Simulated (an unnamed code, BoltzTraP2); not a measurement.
# Band extrema and thermoelectric coefficients of CdBr2 (invented, fluorite type)

Wanted: the gap, valleys, effective masses and constant-relaxation-time transport of CdBr2 (invented, fluorite type).

Program: the unnamed code. Level of theory: DFT PBE, scalar-relativistic, plane waves, PAW. Results are calculated unless marked as measured.

## Step 1: The structure

Symmetry: Fm-3m, No. 225, cubic system. The conventional cell has a = 6.989 Å, b = 6.989 Å, c = 6.989 Å, α = 90.00°, β = 90.00°, γ = 90.00°. Nearest to Cd lie 8 Br at 3.03 Å. Nearest to Br lie 4 Cd at 3.03 Å. Farther neighbours and most contacts between anions are not listed.

## Step 2: A first look on a coarse mesh

A coarse mesh with broad smearing shows cheaply whether there is a gap and how far the cell is from rest. The later settings follow from it.

Contents of input.yaml:

```yaml
crystal:
  lattice:
    - [0.0, 3.49459, 3.49459]
    - [3.49459, 0.0, 3.49459]
    - [3.49459, 3.49459, 0.0]
  atoms:
    - { symbol: Cd, position: [0.0, 0.0, 0.0] }
    - { symbol: Br, position: [0.25, 0.25, 0.25] }
    - { symbol: Br, position: [0.75, 0.75, 0.75] }
kpoints:
  mp_grid: { grid: [4, 4, 4] }
hamiltonian:
  xc: pbe
scf:
  occupations: { method: gaussian, width: 0.1 }
output:
  forces: true
  stress: true
  eigenvalues: true
```

Started as:

```
$ dft run input.yaml --threads 2 --pin off --max-ram 5120MiB --backend cpu --events-out ev --progress --plain --runs-dir out
```

Numbers of over 12 decimals in the logs are rounded to 6 here.

The log of the run:

```text
Engine: dft, aarch64-unknown-linux-gnu
Pseudopotentials: kind: paw
Pseudopotential: Cd, paw, valence charge 20, recommended cutoff 420 eV (normal), Cd.paw
Pseudopotential: Br, paw, valence charge 7, recommended cutoff 420 eV (normal), Br.paw
Functional definition: PBE
  parameter kappa = 0.804
  parameter beta = 0.066725
  exchange = pbe_x(kappa = kappa, mu = beta*pi^2/3)
  correlation = pbe_c(beta = beta)
Crystal: 3 atoms, lattice volume = 85.353 Å³
Basis set: ecut = 420 eV, 1687 PW (Γ), exchange–correlation on 72×72×72 points (8 copies of the dense FFT grid, shifted against one another)
Bands: 21, of which v1, the nominal top of the filled ones, is band 17 counted from 1 (16 counted from 0)
Symmetry: 48 space group operations
Space group: Fm-3m (ITA 225), of the structure as read, at distance tolerance 4.4e-5 Å
k-points: 8 of 64
Non-local potential: Cd, projectors of the file, l = 0: 3, l = 1: 2, l = 2: 2, l = 3: 1
Non-local potential: Br, projectors of the file, l = 0: 2, l = 1: 2, l = 2: 2
PAW form: soft (Blöchl's): semilocal exchange-correlation on the pseudo side does not see the compensation charge
PAW one-centre angular grid: Cd, 590 points (default); XC on 64 Gauss nodes
PAW one-centre angular grid: Br, 110 points (default); XC on 64 Gauss nodes
Initial density: superposition of atomic densities (neutral atoms: chi_scale 0, normalization atom), corrected by the library's trained network
Initial wavefunctions: pseudopotential atomic-orbital guess
Functional: x = pbe(κ = 0.804, μ = 0.219515), c = pbe(β = 0.066725)
SCF iter   1: F=—  HF=-13822.556317 eV  |F-HF|=—  |Δ(HF+E_count)|=         —  Δρ=1.14e-3  dr2=1.33e-3  ethr=1.77e-3  ⟨swp⟩=5.9  Hψ=772  notcnv=0
preconditioner: auto → none  [insulator: Δε(μ)=0.273 eV  Ē_g=11.451 eV  σ=0.100 eV  W_gap=0.93  n_scr=14 (ndim 8)  ℏωp=20.5 eV  f_vac=0.092  D(μ)=0.13/eV (n_scr^D=0)  ε∞_Penn≈4.2]
SCF iter   2: F=—  HF=-13822.556719 eV  |F-HF|=—  |Δ(HF+E_count)|=   4.02e-4  Δρ=3.00e-4  dr2=9.35e-5  ethr=3.90e-6  ⟨swp⟩=3.5  Hψ=433  notcnv=0
SCF iter   3: F=—  HF=-13822.556790 eV  |F-HF|=—  |Δ(HF+E_count)|=   7.18e-5  Δρ=1.70e-4  dr2=1.65e-5  ethr=2.75e-7  ⟨swp⟩=2.4  Hψ=264  notcnv=0
SCF iter   4: F=—  HF=-13822.556829 eV  |F-HF|=—  |Δ(HF+E_count)|=   3.81e-5  Δρ=8.87e-5  dr2=6.21e-6  ethr=4.85e-8  ⟨swp⟩=2.0  Hψ=299  notcnv=0
SCF iter   5: F=—  HF=-13822.556835 eV  |F-HF|=—  |Δ(HF+E_count)|=   6.01e-6  Δρ=1.74e-5  dr2=1.81e-7  ethr=1.83e-8  ⟨swp⟩=2.0  Hψ=246  notcnv=0
SCF iter   6: F=-13822.556835 eV  HF=-13822.556835 eV  |F-HF|=2.12e-9  |Δ(HF+E_count)|=   5.45e-7  Δρ=2.66e-6  dr2=6.24e-9  ethr=2.94e-10  ⟨swp⟩=6.2  Hψ=784  notcnv=0
SCF 1 converged in 6 iterations: F = -13822.556835 eV  dr2 = 6.24e-9
  greatest PAW one-centre occupation: 1.000 electrons in one spin orbital (limit 2), on the Cd atom at site 0 (counted from 0), in its partial waves of l = 0
SCF converged after 6 iterations
Free energy (F): -13822.556835 eV
Harris-Foulkes:  -13822.556835 eV  (|F-HF|=2.12e-9)
Internal energy: -13822.556034 eV  (E = F + TS)
E sigma→0 (E₀):  -13822.556435 eV
Entropy (-TS):   -0.000801 eV (-0.267 meV/atom)
Fermi energy:    5.356617 eV
--- Per-component energies (eV) ---
  E_band       = -559.630370
  E_kinetic    = 770.249825
  E_local      = -4610.536057  (includes V_loc(G=0)·N_el)
  E_nonlocal   = 176.220105
  E_hartree    = 2048.705012
  E_xc         = -703.655908
  E_vxc        = -426.014494  (∫ρ·V_xc dr)
  E_paw        = -8578.832614  (= ΣΔE_a)
  E_vpaw       = -566.954155  (= ΣTr[D̂ρ^β])
  E_aug_tail   = 0.000014  (compensation charges beyond the density's cutoff)
  E_ewald      = -2924.706409
  E_smearing   = -0.000801  (= −TS)
  E_closure    = 0.000000  (closes the sum)
  Σ components = -13822.556835   (vs F -13822.556835, Δ=0.00e0)
--- Forces (eV/Å), atoms counted from 1 ---
  atom   1  Cd    -0.00000000     0.00000000     0.00000000
  atom   2  Br    -0.00000000     0.00000000    -0.00000000
  atom   3  Br     0.00000000     0.00000000     0.00000000
  max |Σ_I F_I| component: 9.25e-18 eV/Å
--- Stress (GPa, compression-positive) ---
        0.355332      -0.000000       0.000000
       -0.000000       0.355332       0.000000
        0.000000      -0.000000       0.355332
  P = ⅓ Tr σ = 0.3553 GPa (3.553 kbar)
--- Band table (eV; the first three rows and the last of 8) ---
  k-point 0: bands = [... 13 lower, 3.1185, 4.3132, 4.3132, 4.3132, 5.4562, 9.9534, 9.9534, 9.9534]
  k-point 1: bands = [... 13 lower, 3.0707, 3.2863, 4.0105, 4.0105, 7.2386, 10.5428, 10.7633, 10.7633]
  k-point 2: bands = [... 13 lower, 3.0627, 3.0627, 3.6927, 3.6927, 8.1091, 12.0108, 12.0108, 12.0968]
  k-point 7: bands = [... 13 lower, 3.1855, 3.1855, 5.0444, 5.1843, 7.6432, 11.5903, 12.0293, 12.0293]
```

Run time: 0.7 s. Hardware: 2 threads of Arm Neoverse V1, shared host; peak memory 0.31 GiB; 1.3 s of CPU time.

Reading the cycles: dr2 is the Hartree energy of the density residual (eV), the measure of convergence; HF is the Harris–Foulkes estimate of the energy, which meets the free energy F at convergence.

A gap read on the k-mesh alone can miss the band edges.

Numbers from this step:

- free energy: -13822.5568 eV
- energy at zero smearing: -13822.5564 eV
- smearing term TS: 8.01e-4 eV
- pressure: 0.3553 GPa
- energy per atom: -4607.5188 eV
- volume per atom: 28.45 Å³
- VBM k: 0, -0.5, -0.5
- CBM k: 0, 0, 0
- gap on the ground-state mesh: 0.2600 eV
- direct gap on the ground-state mesh: 1.143 eV

The cell starts near rest (0.4 GPa), and the mesh shows a gap of 0.26 eV.

## Step 3: Relaxation

Band edges move by tens of meV for each per cent of volume, so cell and ions are relaxed before anything is read from the bands.

input.yaml, the sections that differ from step 2:

```yaml
kpoints:
  mp_grid: { grid: [10, 10, 10] }
scf:
  occupations: { method: gaussian, width: 0.01 }
relax:
  adjacent_minimum: "off"
  f_tol: 0.005
  max_steps: 80
  cell: { stress_tol: 0.05 }
# crystal, hamiltonian, output: as in step 2
```

The log of the run:

```text
[...]
Crystal: 3 atoms, lattice volume = 85.353 Å³
Basis set: ecut = 420 eV, 1687 PW (Γ), exchange–correlation on 72×72×72 points (8 copies of the dense FFT grid, shifted against one another)
Bands: 21, of which v1, the nominal top of the filled ones, is band 17 counted from 1 (16 counted from 0)
Symmetry: 48 space group operations
[...]
k-points: 47 of 1000
[...]
SCF iter   1: F=—  HF=-13822.563270 eV  |F-HF|=—  |Δ(HF+E_count)|=         —  Δρ=1.10e-3  dr2=1.13e-3  ethr=1.77e-3  ⟨swp⟩=6.3  Hψ=4672  notcnv=0
[...]
SCF iter   6: F=-13822.564151 eV  HF=-13822.564151 eV  |F-HF|=5.58e-9  |Δ(HF+E_count)|=   7.39e-7  Δρ=3.88e-6  dr2=1.20e-8  ethr=2.94e-10  ⟨swp⟩=6.2  Hψ=4657  notcnv=0
SCF 1 converged in 6 iterations: F = -13822.564151 eV  dr2 = 1.20e-8
[...]
relax step   1: F+E_penalty+E_count = -13822.56415145 eV  Δ(F+E_penalty+E_count) = +0.000e0 eV  max|allowed force component| = 3.084e-18 eV/Å  Δτ_max = 0.0000 Å  P = +0.354 GPa  Ω = 85.353 Å³  (6 SCF iters, dr2 threshold 1.00e-7 eV, accepted)
Crystal: 3 atoms, lattice volume = 86.168 Å³
[...]
iter 1 solved again at ethr=1.36e-6 eV; its pass at ethr=3.10e-3 eV (dr2=4.63e-4 eV) is discarded
[...]
SCF iter   5: F=-13822.564847 eV  HF=-13822.564847 eV  |F-HF|=2.63e-9  |Δ(HF+E_count)|=  9.53e-10  Δρ=3.72e-6  dr2=1.14e-8  ethr=8.82e-10  ⟨swp⟩=4.9  Hψ=4042  notcnv=0
SCF 2 converged in 5 iterations: F = -13822.564847 eV  dr2 = 1.14e-8
relax step   2: F+E_penalty+E_count = -13822.56484688 eV  Δ(F+E_penalty+E_count) = -6.954e-4 eV  max|allowed force component| = 4.318e-17 eV/Å  Δτ_max = 0.0000 Å  P = -0.021 GPa  Ω = 86.168 Å³  energy of the carried Pulay correction = -1.426e-4 eV  (5 SCF iters, dr2 threshold 3.00e-7 eV, accepted)
[...]
SCF iter   5: F=-13822.564983 eV  HF=-13822.564983 eV  |F-HF|=7.28e-12  |Δ(HF+E_count)|=  1.64e-11  Δρ=1.15e-7  dr2=4.52e-12  ethr=1.00e-12  ⟨swp⟩=5.3  Hψ=5357  notcnv=0
SCF 3 converged in 5 iterations: F = -13822.564983 eV  dr2 = 4.52e-12
relax step   3: F+E_penalty+E_count = -13822.56498348 eV  Δ(F+E_penalty+E_count) = -1.366e-4 eV  max|allowed force component| = 4.857e-17 eV/Å  Δτ_max = 0.0000 Å  P = -0.022 GPa  Ω = 86.168 Å³  stress off target by 2.16e-2 GPa  SCF on the basis re-selected at this cell (its energy is not comparable with the rows above)  (5 SCF iters)
basis re-selected at this cell: Δ(F+E_penalty+E_count) = -1.366e-4 eV, ΔP = -0.001 GPa vs the last step (what re-selecting the basis moved, of the pressure what is left beyond the Pulay correction that the steps carried, after the strain that the cell walked since its last selection, with what the two solves' SCF thresholds leave and, on support functions, any second-order correction that the steps lacked; it is no m [...]
SCF converged after 5 iterations
Free energy (F): -13822.564983 eV
[...]
Internal energy: -13822.564983 eV  (E = F + TS)
E sigma→0 (E₀):  -13822.564983 eV
Fermi energy:    5.192094 eV
[...]
--- Stress (GPa, compression-positive) ---
       -0.021581      -0.000000      -0.000000
       -0.000000      -0.021581      -0.000000
       -0.000000      -0.000000      -0.021581
  P = ⅓ Tr σ = -0.0216 GPa (-0.216 kbar)
--- Band table (eV; the first three rows and the last of 47) ---
  k-point 0: bands = [... 13 lower, 3.0188, 4.2032, 4.2032, 4.2032, 5.3133, 9.8486, 9.8486, 9.8486]
  k-point 1: bands = [... 13 lower, 3.0083, 3.7823, 4.1462, 4.1462, 5.8782, 9.8909, 9.9857, 9.9857]
  k-point 2: bands = [... 13 lower, 2.9856, 3.3358, 3.9971, 3.9971, 6.7200, 10.1513, 10.3760, 10.3760]
  k-point 46: bands = [... 13 lower, 2.6569, 3.5652, 4.9206, 5.0577, 7.4395, 11.4461, 11.5986, 12.2938]
--- Relaxed structure (2 steps of the walk, 2 accepted, 1 SCFs on fresh bases) ---
  F+E_penalty+E_count = -13822.56498348 eV   max|allowed force component| = 4.857e-17 eV/Å   (the final SCF, on the basis selected at the relaxed cell)
  cell:  # Å, volume = 86.1684 Å³
    - [0, 3.505683, 3.505683]
    - [3.505683, 0, 3.505683]
    - [3.505683, 3.505683, 0]
  atoms:
    - { symbol: Cd, position: [0, 0, 0] }
    - { symbol: Br, position: [0.25, 0.25, 0.25] }
    - { symbol: Br, position: [0.75, 0.75, 0.75] }
```

Wall time 8.8 s (2 threads); peak memory 0.4 GiB.

The steps of the relaxation:

```
step  energy less that of the first step (eV)  largest force component (eV/Å)  pressure (GPa)  volume (Å³)
   1                                   0.0000                          0.0000            0.35        85.35
   2                                  -0.0007                          0.0000           -0.02        86.17
  3*                                  -0.0008                          0.0000           -0.02        86.17
```

Relaxation steps marked * repeat the geometry before them on a plane-wave basis chosen anew for their cell, so energy and pressure can jump there.

The run keeps the 48 symmetry operations that it works with, so distortions that break them were not tested.

```
conventional cell, symmetrised  before  after  change
                         a (Å)   6.989  7.011  +0.3 %
                         b (Å)   6.989  7.011  +0.3 %
                         c (Å)   6.989  7.011  +0.3 %
              volume (Å³/atom)   28.45  28.72  +1.0 %
```

Final coordinates:

```
Cd Br
1.0
     0.00000    3.50568    3.50568
     3.50568    0.00000    3.50568
     3.50568    3.50568    0.00000
Cd Br
1 2
Direct
  0.00000 0.00000 0.00000
  0.25000 0.25000 0.25000
  0.75000 0.75000 0.75000
```

This step gave:

| Property | Result |
| --- | --- |
| free energy | -13822.5650 eV |
| pressure | -0.02158 GPa |
| energy per atom | -4607.5217 eV |
| volume per atom | 28.72 Å³ |
| gap on the ground-state mesh | 0.2428 eV |
| direct gap on the ground-state mesh | 1.110 eV |

The relaxation ends with a pressure of -0.02 GPa.

## Step 4: Tighter thresholds

The runs that follow take small differences, which need a base closer to rest than an ordinary relaxation gives.

input.yaml, the sections that differ from step 3:

```yaml
crystal:
  lattice:
    - [0.0, 3.5056831639, 3.5056831639]
    - [3.5056831639, 0.0, 3.5056831639]
    - [3.5056831639, 3.5056831639, 0.0]
  atoms:
    - { symbol: Cd, position: [0.0, 0.0, 0.0] }
    - { symbol: Br, position: [0.25, 0.25, 0.25] }
    - { symbol: Br, position: [0.75, 0.75, 0.75] }
relax:
  adjacent_minimum: "off"
  f_tol: 0.001
  max_steps: 60
  cell: { stress_tol: 0.01 }
# kpoints, hamiltonian, scf, output: as in step 3
```

The log of the run:

```text
[...]
Crystal: 3 atoms, lattice volume = 86.168 Å³
Basis set: ecut = 420 eV, 1687 PW (Γ), exchange–correlation on 72×72×72 points (8 copies of the dense FFT grid, shifted against one another)
Bands: 21, of which v1, the nominal top of the filled ones, is band 17 counted from 1 (16 counted from 0)
Symmetry: 48 space group operations
[...]
k-points: 47 of 1000
[...]
k-point 46: bands = [... 13 lower, 2.6621, 3.5713, 4.9279, 5.0653, 7.4482, 11.4553, 11.6052, 12.3031]
--- Relaxed structure (2 steps of the walk, 2 accepted, 1 SCFs on fresh bases) ---
[...]
cell:  # Å, volume = 86.1183 Å³
    - [0, 3.505003, 3.505003]
    - [3.505003, 0, 3.505003]
    - [3.505003, 3.505003, 0]
  atoms:
    - { symbol: Cd, position: [0, 0, 0] }
    - { symbol: Br, position: [0.250000, 0.250000, 0.250000] }
    - { symbol: Br, position: [0.750000, 0.750000, 0.750000] }
[key lines of the parts left out:]
SCF converged after 6 iterations
Free energy (F): -13822.564991 eV
Fermi energy:    5.200220 eV
P = ⅓ Tr σ = 0.0008 GPa (0.008 kbar)
```

It took 8.6 s on 2 threads; peak memory 0.4 GiB; 17 s of CPU time.

Little changed from the start: no atom moved by 0.005 Å and no cell edge by 0.1 %.

This step gave:

* pressure: 8.49e-4 GPa
* volume per atom: 28.71 Å³
* gap on the ground-state mesh: 0.2441 eV
* direct gap on the ground-state mesh: 1.112 eV

For the gap on the ground-state mesh, step 3 gave 0.243 eV; this run, with other force threshold, gives 0.244 eV.

## Step 5: Bands over the whole zone

A mesh of 14×14×14 points at fixed density shows where the extrema lie and feeds the interpolation.

Contents of input.yaml:

```yaml
crystal:
  lattice:
    - [0.0, 3.5050034035, 3.5050034035]
    - [3.5050034035, 0.0, 3.5050034035]
    - [3.5050034035, 3.5050034035, 0.0]
  atoms:
    - { symbol: Cd, position: [0.0, 0.0, 0.0] }
    - { symbol: Br, position: [0.25, 0.25, 0.25] }
    - { symbol: Br, position: [0.75, 0.75, 0.75] }
kpoints:
  mp_grid: { grid: [10, 10, 10] }
  band_path:
    path:
      - [[0.0, 0.0, 0.0], [0.5, 0.0, 0.5], [0.625, 0.25, 0.625]]
      - [[0.375, 0.375, 0.75], [0.0, 0.0, 0.0], [0.5, 0.5, 0.5], [0.5, 0.25, 0.75], [0.5, 0.0, 0.5]]
    npoints: 8
hamiltonian:
  xc: pbe
scf:
  occupations: { method: gaussian, width: 0.01 }
  n_extra_bands: 9
output:
  eigenvalues: true
  boltztrap: { nscf_kmesh: [14, 14, 14] }
checkpoint:
  read: start.run
  write: ck
  compress: false
  write_wavefunctions: false
  write_every: 100000
```

The log of the run:

```text
Warning: checkpoint.read: basis.xc_grid differs: saved 2, current 1 (points along each axis for each point of the dense box; where the key is left out runs that use forces, runs that use the stress, dielectric runs by a finite field, finite-displacement phonons, runs of phonons.displacement_patterns under a GGA or a meta-GGA, phonons by method: dfpt, dielectric runs by the response, runs on support functions, runs on [...]
[...]
Crystal: 3 atoms, lattice volume = 86.118 Å³
Basis set: ecut = 420 eV, 1687 PW (Γ)
Bands: 26, of which v1, the nominal top of the filled ones, is band 17 counted from 1 (16 counted from 0)
Symmetry: 48 space group operations
[...]
k-points: 47 of 1000
[...]
SCF iter   2: F=-13822.565097 eV  HF=-13822.565097 eV  |F-HF|=1.27e-11  |Δ(HF+E_count)|=   1.09e-8  Δρ=4.31e-7  dr2=1.08e-10  ethr=1.07e-12  ⟨swp⟩=6.7  Hψ=5150  notcnv=0
SCF 1 converged in 2 iterations: F = -13822.565097 eV  dr2 = 1.08e-10
[...]
NSCF: frozen V_eff on 50 k-points
[...]
SCF converged after 2 iterations
Free energy (F): -13822.565097 eV
[...]
Internal energy: -13822.565097 eV  (E = F + TS)
E sigma→0 (E₀):  -13822.565097 eV
Fermi energy:    5.200239 eV
[...]
--- Band table (eV; the first three rows and the last of 47) ---
  k-point 0: bands = [... 13 lower, 3.0247, 4.2097, 4.2097, 4.2097, 5.3221, 9.8550, 9.8550, 9.8550, ... 5 higher]
  k-point 1: bands = [... 13 lower, 3.0142, 3.7890, 4.1527, 4.1527, 5.8871, 9.8975, 9.9923, 9.9923, ... 5 higher]
  k-point 2: bands = [... 13 lower, 2.9913, 3.3422, 4.0035, 4.0035, 6.7292, 10.1584, 10.3829, 10.3829, ... 5 higher]
  k-point 46: bands = [... 13 lower, 2.6622, 3.5713, 4.9279, 5.0653, 7.4482, 11.4553, 11.6053, 12.3031, ... 5 higher]
```

Wall time 7.8 s (2 threads); peak memory 0.37 GiB.

This step gave:

```
free energy                  : -13822.5651 eV
gap on the ground-state mesh : 0.2442 eV
```

The electronic bands at the labelled points (eV, zero at the Fermi level of the run; v1 is the highest filled band, c1 the lowest empty one):

```
    point     v4     v3     v2     v1    c1    c2    c3    c4
        Γ  -2.18  -0.99  -0.99  -0.99  0.12  4.66  4.66  4.66
  halfway  -2.88  -1.29  -0.61  -0.61  1.60  4.28  6.29  6.29
        X  -3.41  -0.28  -0.28  -0.12  1.75  5.01  7.80  8.25
  halfway  -3.34  -0.52  -0.39  -0.13  1.89  5.35  7.27  8.05
        U  -3.13  -1.06  -0.66  -0.18  2.21  6.15  6.82  7.52
jump to K  -3.13  -1.06  -0.66  -0.18  2.21  6.15  6.82  7.52
  halfway  -2.29  -1.90  -1.72  -0.58  2.05  5.31  5.50  6.37
        Γ  -2.18  -0.99  -0.99  -0.99  0.12  4.66  4.66  4.66
  halfway  -2.22  -2.01  -1.29  -1.29  1.90  5.23  5.45  5.45
        L  -2.22  -2.22  -1.61  -1.61  2.76  6.68  6.68  6.76
  halfway  -2.20  -2.14  -0.78  -0.74  2.51  6.53  6.70  7.10
        W  -2.10  -2.10  -0.27  -0.14  2.31  6.29  6.69  6.69
  halfway  -3.06  -0.92  -0.28  -0.13  2.01  5.61  6.91  7.68
        X  -3.41  -0.28  -0.28  -0.12  1.75  5.01  7.80  8.25
```

The electronic bands as a text plot (rows in eV, shown from -4.7 to 4.7 only):

```
    4.5 |++++++++++                  +++
    4.1 |
    3.7 |
    3.3 |
    2.9 |                                        +++
    2.5 |                  +++++               ++   ++++++
    2.1 |               +++     +            ++           ++++
    1.7 |     ++++++++++         ++         +                 +++
    1.3 |    +                             +
    1.0 |  ++                      ++    ++
    0.6 | +                          +  +
    0.2 |+                            ++
   -0.2 |         ************                          *********
   -0.6 |    ******    ****   *****                   **      **
   -1.0 |****   **       ***       *********         *       *
   -1.4 | *   **           ***** *****  *** ***** ***       *
   -1.8 |  ***              **  *****      *     *         *
   -2.2 |****                 *****************************
   -2.6 |  ***              *****  **    ***     ****      **
   -2.9 |     ****        ****   **         *        *       *
   -3.3 |     **  *********     *            *****    ***    ****
   -3.7 |                     **                  ***    ****
   -4.1 |       **          **                       **
   -4.5 |         **********                           **********
         Γ           X  U|K            Γ         L        W     X
```

On this path the gap is indirect, 0.24 eV, with the valence top at X and the conduction bottom at Γ. The least direct gap is 1.11 eV.

(Part 1 of 3 ends here.)

[Launcher and loader lines and one remark on files are left out of these logs.]

[Logs are printed without paths, hosts, clocks, repeated set-up lines and the standing remarks that a program may print on its own settings, such as how far it seeks lower states.]

[Hosts, paths, dates, database ids (printed as entryN), source tags and the programs' standing remarks are cut or masked in the printed files.]
